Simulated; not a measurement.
# Ca on Ti(0001): change of the work function, part 2 of 6

How does Ca on the top site change the work function of Ti(0001) as the layer fills?

Plane-wave DFT, PBE, built-in PAW (the session's first sound run).

So far, work function, upper face (eV): step 2 (the clean slab) 4.37.

### Step 3. Adsorbate added, k-mesh 4×4×1, coverage 0.111 ML

System of this step: Ca/Ti(0001). The cell holds 37 atoms: 36 Ti and 1 Ca. Its edges and angles: a = 8.850 Å, b = 8.850 Å, c = 28.449 Å, α = 90.0°, β = 90.0°, γ = 60.0°. Vacuum lies along c.

The clean slab as it ended is repeated in the plane and the adsorbate is set on one face; the cell's size fixes the coverage, and the k-mesh shrinks with it to keep the sampling density about even. Adsorbate and upper layers relax, since the dipole depends on the height.

Contents of input.yaml:

```yaml
crystal:
  lattice:
    - [8.8500000001, 0.0, 0.0]
    - [4.425, 7.6643248235, 0.0]
    - [0.0, 0.0, 28.4492788465]
  atoms:
    - { symbol: Ti, position: [0.2222222222, 0.2222222222, 0.3163524829] }
    - { symbol: Ti, position: [0.0, 0.0, 0.398684974] }
    - { symbol: Ti, position: [0.2222222222, 0.2222222222, 0.4834078222] }
    - { symbol: Ti, position: [0.0, 0.0, 0.5596373438] }
    - { symbol: Ti, position: [0.2222222222, 0.5555555556, 0.3163524829] }
    - { symbol: Ti, position: [0.0, 0.3333333333, 0.398684974] }
    - { symbol: Ti, position: [0.2222222222, 0.5555555556, 0.4834078222] }
    - { symbol: Ti, position: [0.0, 0.3333333333, 0.5596373438] }
    - { symbol: Ti, position: [0.2222222222, 0.8888888889, 0.3163524829] }
    - { symbol: Ti, position: [0.0, 0.6666666667, 0.398684974] }
    - { symbol: Ti, position: [0.2222222222, 0.8888888889, 0.4834078222] }
    - { symbol: Ti, position: [0.0, 0.6666666667, 0.5596373438] }
    - { symbol: Ti, position: [0.5555555556, 0.2222222222, 0.3163524829] }
    - { symbol: Ti, position: [0.3333333333, 0.0, 0.398684974] }
    - { symbol: Ti, position: [0.5555555556, 0.2222222222, 0.4834078222] }
    - { symbol: Ti, position: [0.3333333333, 0.0, 0.5596373438] }
    - { symbol: Ti, position: [0.5555555556, 0.5555555556, 0.3163524829] }
    - { symbol: Ti, position: [0.3333333333, 0.3333333333, 0.398684974] }
    - { symbol: Ti, position: [0.5555555556, 0.5555555556, 0.4834078222] }
    - { symbol: Ti, position: [0.3333333333, 0.3333333333, 0.5596373438] }
    - { symbol: Ti, position: [0.5555555556, 0.8888888889, 0.3163524829] }
    - { symbol: Ti, position: [0.3333333333, 0.6666666667, 0.398684974] }
    - { symbol: Ti, position: [0.5555555556, 0.8888888889, 0.4834078222] }
    - { symbol: Ti, position: [0.3333333333, 0.6666666667, 0.5596373438] }
    - { symbol: Ti, position: [0.8888888889, 0.2222222222, 0.3163524829] }
    - { symbol: Ti, position: [0.6666666667, 0.0, 0.398684974] }
    - { symbol: Ti, position: [0.8888888889, 0.2222222222, 0.4834078222] }
    - { symbol: Ti, position: [0.6666666667, 0.0, 0.5596373438] }
    - { symbol: Ti, position: [0.8888888889, 0.5555555556, 0.3163524829] }
    - { symbol: Ti, position: [0.6666666667, 0.3333333333, 0.398684974] }
    - { symbol: Ti, position: [0.8888888889, 0.5555555556, 0.4834078222] }
    - { symbol: Ti, position: [0.6666666667, 0.3333333333, 0.5596373438] }
    - { symbol: Ti, position: [0.8888888889, 0.8888888889, 0.3163524829] }
    - { symbol: Ti, position: [0.6666666667, 0.6666666667, 0.398684974] }
    - { symbol: Ti, position: [0.8888888889, 0.8888888889, 0.4834078222] }
    - { symbol: Ti, position: [0.6666666667, 0.6666666667, 0.5596373438] }
    - { symbol: Ca, position: [0.0, 0.0, 0.6836475171] }
kpoints:
  mp_grid: { grid: [4, 4, 1] }
hamiltonian:
  xc: pbe
scf:
  occupations: { method: fermi_dirac, width: 0.1 }
  convergence: { dr2_threshold: 1.0e-08 }
efield:
  axis: 3
  dipole_correction: true
  ramp_position: 0.97
  ramp_width: 0.06
relax:
  f_tol: 0.02
  max_steps: 60
  constraints:
    - { sites: [0, 1, 4, 5, 8, 9, 12, 13, 16, 17, 20, 21, 24, 25, 28, 29, 32, 33] }
output:
  bader: true
  write_potential: true
  write_density: true
  volumetric_format: npy
```

On the command line:

```bash
$ dft run input.yaml --threads 8 --pin off --max-ram 12288MiB --backend cpu --events-out ev --progress --plain --runs-dir out
```

Numbers of over 12 decimals in the logs are rounded to 6 here.

The log of the run:

```text
[...]
Crystal: 37 atoms, lattice volume = 1929.694 Å³
Basis set: ecut = 420 eV, 37661 PW (Γ), exchange–correlation on 120×120×384 points (8 copies of the dense FFT grid, shifted against one another)
Bands: 266, of which v1, the nominal top of the filled ones, is band 221 counted from 1 (220 counted from 0)
Symmetry: 6 space group operations
[...]
k-points: 4 of 16 (time reversal used)
[...]
SCF iter   1: F=—  HF=-91788.785627 eV  |F-HF|=—  |Δ(HF+E_count)|=         —  Δρ=6.63e-3  dr2=1.51e1  ethr=1.77e-3  p=0.579 e·Å  D=5.43e-2 V/Å  ΔV_dip=-1.54 eV  dr2_dipole=6.39e0  V_vac-E_F(+/−)=2.57/4.11 eV  ⟨swp⟩=10.0  Hψ=5498  notcnv=0
[...]
SCF iter  11: F=-91788.652853 eV  HF=-91788.652853 eV  |F-HF|=2.58e-9  |Δ(HF+E_count)|=   1.17e-8  Δρ=3.25e-7  dr2=6.69e-9  ethr=2.26e-12  p=0.647 e·Å  D=6.07e-2 V/Å  ΔV_dip=-1.73 eV  dr2_dipole=1.12e-9  V_vac-E_F(+/−)=2.69/4.41 eV  ⟨swp⟩=10.2  Hψ=7193  notcnv=0
SCF 1 converged in 11 iterations: F = -91788.652853 eV  dr2 = 6.69e-9
[...]
relax step   1: F+E_penalty+E_count = -91788.65285322 eV  Δ(F+E_penalty+E_count) = +0.000e0 eV  max|allowed force component| = 1.364e0 eV/Å  Δτ_max = 0.0000 Å  (11 SCF iters, accepted)
[...]
SCF iter   1: F=—  HF=-91788.988511 eV  |F-HF|=—  |Δ(HF+E_count)|=         —  Δρ=2.83e-3  dr2=6.59e-1  ethr=1.26e-4  p=0.647 e·Å  D=6.07e-2 V/Å  ΔV_dip=-1.73 eV  dr2_dipole=2.48e-3  V_vac-E_F(+/−)=2.69/4.41 eV  ⟨swp⟩=2.0  Hψ=3312  notcnv=0
[...]
eigensolver tolerance schedule calibrated: the retry pair's looser diagonalisation under-reported the residual by θ = 0.15 (0.11/decade); ethr = c·dr2/N_el runs at the constant in force after the calibration composes with the one it found (an armed cap, an earlier calibration), c = 8.4e-2
[...]
SCF iter   2: F=—  HF=-91788.950754 eV  |F-HF|=—  |Δ(HF+E_count)|=   3.78e-2  Δρ=1.33e-3  dr2=1.04e-1  ethr=1.25e-4  p=0.692 e·Å  D=6.49e-2 V/Å  ΔV_dip=-1.85 eV  dr2_dipole=1.52e-3  V_vac-E_F(+/−)=2.57/4.42 eV  ⟨swp⟩=3.0  Hψ=1913  notcnv=0
[...]
SCF iter   9: F=-91788.946027 eV  HF=-91788.946027 eV  |F-HF|=1.80e-8  |Δ(HF+E_count)|=   4.80e-8  Δρ=4.72e-7  dr2=9.66e-9  ethr=1.90e-12  p=0.676 e·Å  D=6.34e-2 V/Å  ΔV_dip=-1.80 eV  dr2_dipole=1.04e-9  V_vac-E_F(+/−)=2.61/4.41 eV  ⟨swp⟩=15.8  Hψ=10562  notcnv=0
SCF 2 converged in 9 iterations: F = -91788.946027 eV  dr2 = 9.66e-9
[...]
relax step   2: F+E_penalty+E_count = -91788.94602654 eV  Δ(F+E_penalty+E_count) = -2.932e-1 eV  max|allowed force component| = 1.448e0 eV/Å  Δτ_max = 0.1946 Å  (9 SCF iters, accepted)
SCF iter   1: F=—  HF=-91789.279823 eV  |F-HF|=—  |Δ(HF+E_count)|=         —  Δρ=2.48e-3  dr2=1.04e0  ethr=1.05e-3  p=0.676 e·Å  D=6.34e-2 V/Å  ΔV_dip=-1.80 eV  dr2_dipole=1.86e-1  V_vac-E_F(+/−)=2.61/4.42 eV  ⟨swp⟩=6.8  Hψ=2044  notcnv=0
[...]
SCF iter  10: F=-91789.242050 eV  HF=-91789.242050 eV  |F-HF|=7.86e-10  |Δ(HF+E_count)|=   1.99e-9  Δρ=1.94e-7  dr2=1.33e-9  ethr=2.26e-12  p=0.691 e·Å  D=6.48e-2 V/Å  ΔV_dip=-1.84 eV  dr2_dipole=1.06e-10  V_vac-E_F(+/−)=2.57/4.41 eV  ⟨swp⟩=15.8  Hψ=10117  notcnv=0
SCF 3 converged in 10 iterations: F = -91789.242050 eV  dr2 = 1.33e-9
relax step   3: F+E_penalty+E_count = -91789.24205026 eV  Δ(F+E_penalty+E_count) = -2.960e-1 eV  max|allowed force component| = 1.275e0 eV/Å  Δτ_max = 0.1935 Å  (10 SCF iters, accepted)
[...]
relax step   4: F+E_penalty+E_count = -91789.47176572 eV  Δ(F+E_penalty+E_count) = -2.297e-1 eV  max|allowed force component| = 9.227e-1 eV/Å  Δτ_max = 0.1908 Å  (10 SCF iters, accepted)
[...]
relax step   5: F+E_penalty+E_count = -91789.64288368 eV  Δ(F+E_penalty+E_count) = -1.711e-1 eV  max|allowed force component| = 4.741e-1 eV/Å  Δτ_max = 0.1949 Å  (10 SCF iters, accepted)
[...]
relax step   6: F+E_penalty+E_count = -91789.72781162 eV  Δ(F+E_penalty+E_count) = -8.493e-2 eV  max|allowed force component| = 3.256e-1 eV/Å  Δτ_max = 0.1335 Å  (10 SCF iters, accepted)
[...]
relax step   7: F+E_penalty+E_count = -91789.74400142 eV  Δ(F+E_penalty+E_count) = -1.619e-2 eV  max|allowed force component| = 2.144e-1 eV/Å  Δτ_max = 0.1411 Å  (10 SCF iters, accepted)
[...]
relax step   8: F+E_penalty+E_count = -91789.74775488 eV  Δ(F+E_penalty+E_count) = -3.753e-3 eV  max|allowed force component| = 5.492e-2 eV/Å  Δτ_max = 0.0315 Å  (9 SCF iters, accepted)
[...]
relax step   9: F+E_penalty+E_count = -91789.74757864 eV  Δ(F+E_penalty+E_count) = +1.762e-4 eV  max|allowed force component| = 8.518e-2 eV/Å  Δτ_max = 0.0121 Å  (8 SCF iters, rejected (line search))
SCF iter   1: F=—  HF=-91789.747989 eV  |F-HF|=—  |Δ(HF+E_count)|=         —  Δρ=4.85e-4  dr2=2.17e-2  ethr=4.63e-5  p=0.604 e·Å  D=5.67e-2 V/Å  ΔV_dip=-1.61 eV  dr2_dipole=9.88e-5  V_vac-E_F(+/−)=2.80/4.42 eV  ⟨swp⟩=2.0  Hψ=1394  notcnv=0
[...]
SCF iter   8: F=-91789.748204 eV  HF=-91789.748204 eV  |F-HF|=8.56e-9  |Δ(HF+E_count)|=   3.85e-8  Δρ=3.44e-7  dr2=4.90e-9  ethr=2.26e-12  p=0.605 e·Å  D=5.67e-2 V/Å  ΔV_dip=-1.61 eV  dr2_dipole=8.87e-11  V_vac-E_F(+/−)=2.80/4.42 eV  ⟨swp⟩=11.5  Hψ=7460  notcnv=0
SCF 10 converged in 8 iterations: F = -91789.748204 eV  dr2 = 4.90e-9
relax step  10: F+E_penalty+E_count = -91789.74820439 eV  Δ(F+E_penalty+E_count) = -4.495e-4 eV  max|allowed force component| = 8.900e-3 eV/Å  Δτ_max = 0.0060 Å  (8 SCF iters, accepted)
NSCF: frozen V_eff on 4 k-points
[...]
SCF converged after 8 iterations
Free energy (F): -91789.748204 eV
[...]
Internal energy: -91787.548473 eV  (E = F + TS)
E sigma→0 (E₀):  -91788.648339 eV
Entropy (-TS):   -2.199732 eV (-59.452 meV/atom)
Fermi energy:    2.190721 eV
Dipole field:    D = 0.056721 V/Å  (p = 0.604884 e·Å, saw-weighted, corrected)
Work function:   Φ+ = 2.8022 eV   Φ− = 4.4159 eV
[...]
--- Forces (eV/Å), atoms counted from 1 ---
  atom   1  Ti     0.01193245     0.00688920     0.60867820
  atom   2  Ti    -0.00000000     0.00000000    -0.50215240
  atom   3  Ti    -0.00320380    -0.00184971    -0.00421463
  atom   4  Ti    -0.00000000     0.00000000    -0.00486742
  atom   5  Ti     0.00000000    -0.01377841     0.60867820
  atom   6  Ti     0.08291440     0.02553515    -0.65381576
  atom   7  Ti    -0.00000000     0.00369942    -0.00421463
  atom   8  Ti    -0.00031030    -0.00392056     0.00054792
  atom   9  Ti    -0.04055807     0.02341621     0.55694399
  atom  10  Ti     0.01934311    -0.08457355    -0.65381576
  atom  11  Ti    -0.00028749     0.00016598     0.00297499
  atom  12  Ti     0.00324016     0.00222900     0.00054792
  atom  13  Ti    -0.01193245     0.00688920     0.60867820
  atom  14  Ti     0.06357128     0.05903840    -0.65381576
  atom  15  Ti     0.00320380    -0.00184971    -0.00421463
  atom  16  Ti    -0.00355045     0.00169156     0.00054792
  atom  17  Ti     0.02693019     0.01554815     0.60925585
  atom  18  Ti    -0.00000000     0.00000000    -0.50370774
  atom  19  Ti    -0.00106480    -0.00061476     0.00048857
  atom  20  Ti    -0.00000000     0.00000000    -0.00890047
  atom  21  Ti     0.00000000    -0.03109631     0.60925585
  atom  22  Ti    -0.01934311    -0.08457355    -0.65381576
  atom  23  Ti    -0.00000000     0.00122952     0.00048857
  atom  24  Ti    -0.00324016     0.00222900     0.00054792
  atom  25  Ti     0.00000000    -0.04683242     0.55694399
  atom  26  Ti    -0.06357128     0.05903840    -0.65381576
  atom  27  Ti     0.00000000    -0.00033196     0.00297499
  atom  28  Ti     0.00355045     0.00169156     0.00054792
  atom  29  Ti    -0.02693019     0.01554815     0.60925585
  atom  30  Ti    -0.08291440     0.02553515    -0.65381576
  atom  31  Ti     0.00106480    -0.00061476     0.00048857
  atom  32  Ti     0.00031030    -0.00392056     0.00054792
  atom  33  Ti     0.04055807     0.02341621     0.55694399
  atom  34  Ti    -0.00000000     0.00000000    -0.38457221
  atom  35  Ti     0.00028749     0.00016598     0.00297499
  atom  36  Ti    -0.00000000     0.00000000     0.00057187
  atom  37  Ca     0.00000000    -0.00000000     0.00086819
  max |Σ_I F_I| component: 1.37e-5 eV/Å
--- Band table (eV) ---
  k-point 0: bands = [... 217 lower, 2.1757, 2.2140, 2.2351, 2.2387, 2.2387, 2.2540, 2.2540, 2.2806, ... 41 higher]
  k-point 1: bands = [... 217 lower, 2.0946, 2.1408, 2.1625, 2.1933, 2.2155, 2.2491, 2.2512, 2.3139, ... 41 higher]
  k-point 2: bands = [... 217 lower, 2.0588, 2.1302, 2.1920, 2.1986, 2.2044, 2.2371, 2.2836, 2.3039, ... 41 higher]
  k-point 3: bands = [... 217 lower, 2.0913, 2.1023, 2.1380, 2.1820, 2.2235, 2.2257, 2.2525, 2.2622, ... 41 higher]
--- Relaxed structure (10 steps of the walk, 9 accepted, 0 SCFs on fresh bases) ---
  F+E_penalty+E_count = -91789.74820439 eV   max|allowed force component| = 8.900e-3 eV/Å
  atoms:
    - { symbol: Ti, position: [0.222222, 0.222222, 0.3163524829] }
    - { symbol: Ti, position: [0, 0, 0.398684974] }
    - { symbol: Ti, position: [0.217999, 0.217999, 0.484124] }
    - { symbol: Ti, position: [-1.8341712896701653e-19, 6.845220404819309e-19, 0.549671] }
    - { symbol: Ti, position: [0.222222, 0.555556, 0.3163524829] }
    - { symbol: Ti, position: [0.0, 0.3333333333, 0.398684974] }
    - { symbol: Ti, position: [0.217999, 0.564002, 0.484124] }
    - { symbol: Ti, position: [-0.0024617, 0.326791, 0.562066] }
    - { symbol: Ti, position: [0.222222, 0.888889, 0.3163524829] }
    - { symbol: Ti, position: [0.0, 0.6666666667, 0.398684974] }
    - { symbol: Ti, position: [0.236253, 0.881873, 0.480316] }
    - { symbol: Ti, position: [-0.0024617, 0.675671, 0.562066] }
    - { symbol: Ti, position: [0.555556, 0.2222222222, 0.3163524829] }
    - { symbol: Ti, position: [0.333333, -1.6503315231684076e-17, 0.398684974] }
    - { symbol: Ti, position: [0.564002, 0.217999, 0.484124] }
    - { symbol: Ti, position: [0.326791, -0.0024617, 0.562066] }
    - { symbol: Ti, position: [0.555556, 0.555556, 0.3163524829] }
    - { symbol: Ti, position: [0.333333, 0.333333, 0.398684974] }
    - { symbol: Ti, position: [0.552295, 0.552295, 0.484395] }
    - { symbol: Ti, position: [0.333333, 0.333333, 0.558234] }
    - { symbol: Ti, position: [0.555556, 0.888889, 0.3163524829] }
    - { symbol: Ti, position: [0.333333, 0.6666666667, 0.398684974] }
    - { symbol: Ti, position: [0.552295, 0.895410, 0.484395] }
    - { symbol: Ti, position: [0.326791, 0.675671, 0.562066] }
    - { symbol: Ti, position: [0.8888888889, 0.222222, 0.3163524829] }
    - { symbol: Ti, position: [0.666667, -1.6503315231482128e-17, 0.398684974] }
    - { symbol: Ti, position: [0.881873, 0.236253, 0.480316] }
    - { symbol: Ti, position: [0.675671, -0.0024617, 0.562066] }
    - { symbol: Ti, position: [0.888889, 0.555556, 0.3163524829] }
    - { symbol: Ti, position: [0.6666666667, 0.3333333333, 0.398684974] }
    - { symbol: Ti, position: [0.895410, 0.552295, 0.484395] }
    - { symbol: Ti, position: [0.675671, 0.326791, 0.562066] }
    - { symbol: Ti, position: [0.888889, 0.888889, 0.3163524829] }
    - { symbol: Ti, position: [0.666667, 0.666667, 0.398684974] }
    - { symbol: Ti, position: [0.881873, 0.881873, 0.480316] }
    - { symbol: Ti, position: [0.666667, 0.666667, 0.560114] }
    - { symbol: Ca, position: [-6.602927283378352e-19, 2.464246006278632e-18, 0.647770] }
--- Bader charges: 37 sites ---
  site symbol  charge [e]  shift [e]
     0     Ti     -0.0583     0.0000
     1     Ti      0.1581     0.0000
     2     Ti      0.1645     0.0000
     3     Ti     -0.6899     0.0000
     4     Ti     -0.0583     0.0000
     5     Ti      0.0371     0.0000
     6     Ti      0.1645     0.0000
     7     Ti     -0.0763     0.0000
     8     Ti     -0.0602     0.0000
     9     Ti      0.0376     0.0000
    10     Ti      0.0433     0.0000
    11     Ti     -0.0763     0.0000
    12     Ti     -0.0583     0.0000
    13     Ti      0.0371     0.0000
    14     Ti      0.1645     0.0000
    15     Ti     -0.0763     0.0000
    16     Ti     -0.0556     0.0000
    17     Ti      0.0665     0.0000
    18     Ti     -0.0238     0.0000
    19     Ti     -0.1579     0.0000
    20     Ti     -0.0556     0.0000
    21     Ti      0.0366     0.0000
    22     Ti     -0.0237     0.0000
    23     Ti     -0.0762     0.0000
    24     Ti     -0.0602     0.0000
    25     Ti      0.0376     0.0000
    26     Ti      0.0432     0.0000
    27     Ti     -0.0763     0.0000
    28     Ti     -0.0556     0.0000
    29     Ti      0.0366     0.0000
    30     Ti     -0.0237     0.0000
    31     Ti     -0.0763     0.0000
    32     Ti     -0.0602     0.0000
    33     Ti      0.0680     0.0000
    34     Ti      0.0432     0.0000
    35     Ti     -0.2366     0.0000
    36     Ca      0.9972     0.0000
  estimated error of the sums over rays = 8.4e-4 e
```

Run time: 6.3 min. Hardware: 8 threads of Intel Xeon Platinum 8223CL at 3.00GHz (Skylake/Cascade Lake), shared host; peak memory 8.5 GiB.

Step by step:

```
step  energy less that of the first step (eV)  largest force component (eV/Å)
   1                                   0.0000                          1.3640
   2                                  -0.2932                          1.4484
   3                                  -0.5892                          1.2746
   4                                  -0.8189                          0.9227
   5                                  -0.9900                          0.4741
   6                                  -1.0750                          0.3256
   7                                  -1.0911                          0.2144
   8                                  -1.0949                          0.0549
   9                                  -1.0947                          0.0852
  10                                  -1.0954                          0.0089
```

Relaxation step 9 was tried and not accepted.

Forces are held to the 6 operations that the run works with; a distortion that breaks them can't arise in this run.

The atoms that moved most (Å):

```
atom      dx      dy      dz  length
Ca37   0.000   0.000  -1.021   1.021
 Ti4   0.000   0.000  -0.284   0.284
Ti35  -0.093  -0.054  -0.088   0.139
Ti11   0.093  -0.054  -0.088   0.139
Ti27   0.000   0.108  -0.088   0.139
Ti32   0.051  -0.050   0.069   0.099
 Ti8  -0.051  -0.050   0.069   0.099
Ti28   0.069  -0.019   0.069   0.099
```

Final coordinates:

```cif
data_structure
_symmetry_space_group_name_H-M 'P 1'
_symmetry_Int_Tables_number 1
_cell_length_a 8.8500
_cell_length_b 8.8500
_cell_length_c 28.4493
_cell_angle_alpha 90.000
_cell_angle_beta 90.000
_cell_angle_gamma 60.000
_cell_volume 1929.69
loop_
_atom_site_label
_atom_site_type_symbol
_atom_site_fract_x
_atom_site_fract_y
_atom_site_fract_z
_atom_site_occupancy
Ti1 Ti 0.22222 0.22222 0.31635 1
Ti2 Ti 0.00000 0.00000 0.39868 1
Ti3 Ti 0.21800 0.21800 0.48412 1
Ti4 Ti 0.00000 0.00000 0.54967 1
Ti5 Ti 0.22222 0.55556 0.31635 1
Ti6 Ti 0.00000 0.33333 0.39868 1
Ti7 Ti 0.21800 0.56400 0.48412 1
Ti8 Ti 0.99754 0.32679 0.56207 1
Ti9 Ti 0.22222 0.88889 0.31635 1
Ti10 Ti 0.00000 0.66667 0.39868 1
Ti11 Ti 0.23625 0.88187 0.48032 1
Ti12 Ti 0.99754 0.67567 0.56207 1
Ti13 Ti 0.55556 0.22222 0.31635 1
Ti14 Ti 0.33333 0.00000 0.39868 1
Ti15 Ti 0.56400 0.21800 0.48412 1
Ti16 Ti 0.32679 0.99754 0.56207 1
Ti17 Ti 0.55556 0.55556 0.31635 1
Ti18 Ti 0.33333 0.33333 0.39868 1
Ti19 Ti 0.55230 0.55230 0.48439 1
Ti20 Ti 0.33333 0.33333 0.55823 1
Ti21 Ti 0.55556 0.88889 0.31635 1
Ti22 Ti 0.33333 0.66667 0.39868 1
Ti23 Ti 0.55230 0.89541 0.48439 1
Ti24 Ti 0.32679 0.67567 0.56207 1
Ti25 Ti 0.88889 0.22222 0.31635 1
Ti26 Ti 0.66667 0.00000 0.39868 1
Ti27 Ti 0.88187 0.23625 0.48032 1
Ti28 Ti 0.67567 0.99754 0.56207 1
Ti29 Ti 0.88889 0.55556 0.31635 1
Ti30 Ti 0.66667 0.33333 0.39868 1
Ti31 Ti 0.89541 0.55230 0.48439 1
Ti32 Ti 0.67567 0.32679 0.56207 1
Ti33 Ti 0.88889 0.88889 0.31635 1
Ti34 Ti 0.66667 0.66667 0.39868 1
Ti35 Ti 0.88187 0.88187 0.48032 1
Ti36 Ti 0.66667 0.66667 0.56011 1
Ca37 Ca 0.00000 0.00000 0.64777 1
```

Numbers from this step:

```
energy at zero smearing        : -91788.6483 eV
work function, upper face      : 2.802 eV
work function, lower face      : 4.416 eV
dipole along the normal        : 0.6049 e·Å
step between the vacuum levels : -1.614 eV
```

[end of part 2 of 6]

[Logs are printed without paths, hosts, clocks, repeated set-up lines and the standing remarks that a program may print on its own settings, such as how far it seeks lower states.]

[Hosts, paths, dates, database ids (printed as entryN), source tags and the programs' standing remarks are cut or masked in the printed files.]

[Maps of the electrostatic potential energy from the program leave out the sawtooth potential of an applied field or a dipole correction, so their vacuum need not be flat; planar profiles and work functions include it.]
